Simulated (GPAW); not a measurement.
## Bi chain with one Ni atom in line: current against bias, fitted and tested on a withheld row

System: Bi chain with one Ni atom in line, 8 Bi and 1 Ni in the cell. Cell as run: a = 9.000, b = 9.000, c = 25.340 Å, angles 90.0, 90.0, 90.0°, 9 atoms. From the study “A Bi chain with one Ni atom in line: transmission at several levels”.

Method: GPAW LCAO, PAW setups; Landauer transmission from Green's functions with principal layers (ASE), zero bias; GPAW LCAO, PAW setups; Landauer transmission from Green's functions with principal layers (ASE), zero bias (GPAW 26.7.0). Settings shared by all rows: DZP basis, PBE, grid spacing 0.18 Å, smearing width 0.1 eV, energies (-3, 3, 0.075) eV, broadening 0.0001 eV, 1×1×3 SCF mesh, 19 k-points along the leads, period 5.8 Å, temperature 200 K, collinear spin, starting moments 0 0 0 0 1 0 0 0 0 μB. The geometry was built from estimated bond lengths and not relaxed, so the numbers describe this model structure. Spin-orbit coupling is left out, which matters for the heavy atoms here. The currents use the zero-bias T(E) throughout, which holds only while the bias is small against the distance to the nearest feature. One magnetic start was tried; another order may lie lower.

Current through one cell, from the zero-bias transmission. not self-consistent under bias; the bias window is split evenly.

The table, with one value held back:

| bias (V) | current (μA) |
| --- | --- |
| 0.1 | 17.9 |
| 0.2 | 35.7 |
| 0.5 | ? |
| 1 | 174.7 |
| 1.5 | 257.2 |
| 2 | 336.4 |

What current should the row at bias = 0.5 V hold? Fit a suitable law to the other rows.

**Law.** With a transmission fixed at zero bias and a window split evenly, the current is odd in the bias: the first term is the conductance and the next ones follow the change of the transmission across the window. In symbols, I = c1 V + c3 V³ + c5 V⁵, with current in μA.

**Fit.** Least squares on 5 rows gives c1 = 178.061, c3 = -3.5567 and c5 = 0.27307.

| bias (V) | computed | fit | computed − fit |
| --- | --- | --- | --- |
| 0.1 | 17.9 | 17.80 | 0.10 |
| 0.2 | 35.7 | 35.58 | 0.12 |
| 1 | 174.7 | 174.78 | -0.08 |
| 1.5 | 257.2 | 257.16 | 0.04 |
| 2 | 336.4 | 336.41 | -0.01 |

In this fit the linear term is a conductance of 2.3 G₀ (G₀ = 77.48 μS).

**Prediction.** At bias = 0.5 V the law predicts 88.59 μA. The computed value is 88.9 μA, 0.31 above the prediction (0.3 % of it). The row lies between fitted rows, so this is an interpolation. The miss is 3.9 times the rms residual of the fit, 0.08.

Cost of the run (GPAW, transmission, PBE, LCAO, spin-polarised, NiBi8, 9 atoms, k-mesh 1×1×3, basis dzp, transverse mesh 1×1): 3.7 min of wall time on 1 thread of Arm Neoverse N1, shared host.

[Hosts, paths, dates, database ids (printed as entryN), source tags and the programs' standing remarks are cut or masked in the printed files.]
